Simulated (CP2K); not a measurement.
The N K edge of 3-methylpyridine was computed by TDDFT (CP2K XAS_TDP, aug-cc-pVDZ, TDA) at these levels: PBE0, PBEh(45%) and PBEh(45%) + GW2X. The first three lines of N6 (bonded to 2 C) with a strength over 0.0015, energy in eV and strength:

```
run           first          second           third
  1  388.17 (0.040)  393.18 (0.002)  393.43 (0.007)
  2  394.78 (0.052)  401.49 (0.002)  401.72 (0.005)
  3  399.57 (0.051)  406.28 (0.002)  406.52 (0.005)
```

**Question.** Which run is which?

Run 1: PBE0 (25 % exact exchange). Run 2: PBEh(45%) (45 % exact exchange). Run 3: PBEh(45%) + GW2X (45 % exact exchange). Self-interaction lifts the core level, so the uncorrected lines rise with the share of exact exchange. The GW2X run keeps the spacings of its parent: 6.71 eV between the first two lines in run 3, 6.71 eV in run 2. Its shift is +4.79 eV, since the Kohn–Sham level at this share of exchange lies that far above the quasiparticle level.

Wall times of the underlying runs (CP2K, core-level spectrum, C6H7N, 14 atoms, basis aug-cc-pVDZ), all on 2 threads of Arm Neoverse V2, shared host:

| level | runs | wall time |
| --- | --- | --- |
| PBEh(45%), all-electron | 2 | 34 s to 1.8 min each |
| PBE0, all-electron | 1 | 4.1 min |

[Banner, clock and machine lines of the logs are left out without a mark of their own.]

[Logs are printed without paths, hosts, clocks, repeated set-up lines and the standing remarks that a program may print on its own settings, such as how far it seeks lower states.]

[Hosts, paths, dates, database ids (printed as entryN), source tags and the programs' standing remarks are cut or masked in the printed files.]
